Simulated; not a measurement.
# 1T-PdS2 monolayer: dipole of the cell against applied field, fitted and tested on a withheld row

System: 1T-PdS2 monolayer, 2 S and 1 Pd in the cell. Cell as run: a = 3.478, b = 3.478, c = 20.448 Å, angles 90.0, 90.0, 120.0°, 3 atoms. From the study “1T-PdS2 monolayer in a perpendicular field”.

Method: plane-wave DFT, LDA, built-in PAW; response to a field along the normal, atoms held. The program's warnings: xc potential rough in thin density. Semilocal functionals give gaps that are too small, and excitons are not included. The field series itself is without spin-orbit coupling.

The table, with one value held back:

| applied field (V/Å) | dipole of the cell (e·Å) |
| --- | --- |
| -0.2 | -0.0523 |
| -0.1 | ? |
| 0 | 0.0000 |
| 0.1 | 0.0261 |
| 0.2 | 0.0523 |
| 0.35 | 0.0915 |

**Question.** Choose a law, fit it, and give the withheld dipole of the cell (applied field = -0.1 V/Å).

**Law.** In a weak field the induced dipole is proportional to the field, so the points should lie on a straight line whose intercept is the permanent dipole. In symbols, p = c0 + c1 F, with dipole of the cell in e·Å.

**Fit.** Least squares on 5 rows: the means are 0.09 for F and 0.02352 for the value; the sums about the means are Sxx = 0.172 and Sxy = 0.044971. So c1 = Sxy/Sxx = 0.261459 and c0 = 0.02352 − c1 × 0.09 = -1.1337e-5.

| applied field (V/Å) | computed | fit | computed − fit |
| --- | --- | --- | --- |
| -0.2 | -0.0523 | -0.05230 | 0.00000 |
| 0 | 0.0000 | -0.00001 | 0.00001 |
| 0.1 | 0.0261 | 0.02613 | -0.00003 |
| 0.2 | 0.0523 | 0.05228 | 0.00002 |
| 0.35 | 0.0915 | 0.09150 | 0.00000 |

The slope, 0.261 e Å²/V, is the response of the cell; times 14.40 eV Å it is a polarisability volume α of 3.76 Å³. Over the cell's area of 10.47 Å², 4πα/A = 4.52 Å, which in a slab model is d (1 − 1/ε).

**Prediction.** At applied field = -0.1 V/Å the law predicts -0.02616 e·Å. The computed value is -0.0261 e·Å, within one unit of its last digit of the prediction. The row lies between fitted rows, so this is an interpolation. The miss is of the size of the rounding of the printed values.

Wall times in the study that this comes from, which may hold more runs than are used here (LDA, PdS2, 3 atoms, k-mesh 18×18×1, cutoff 420 eV), all on 2 threads of Intel Xeon 6975P-C (Granite Rapids), shared host:

| run | runs | wall time |
| --- | --- | --- |
| SCF, bands and DOS | 2 | 15 to 16 s each |
| SCF and bands | 4 | 7.2 to 7.5 s each |

[Hosts, paths, dates, database ids (printed as entryN), source tags and the programs' standing remarks are cut or masked in the printed files.]

[Maps of the electrostatic potential energy from the program leave out the sawtooth potential of an applied field or a dipole correction, so their vacuum need not be flat; planar profiles and work functions include it.]
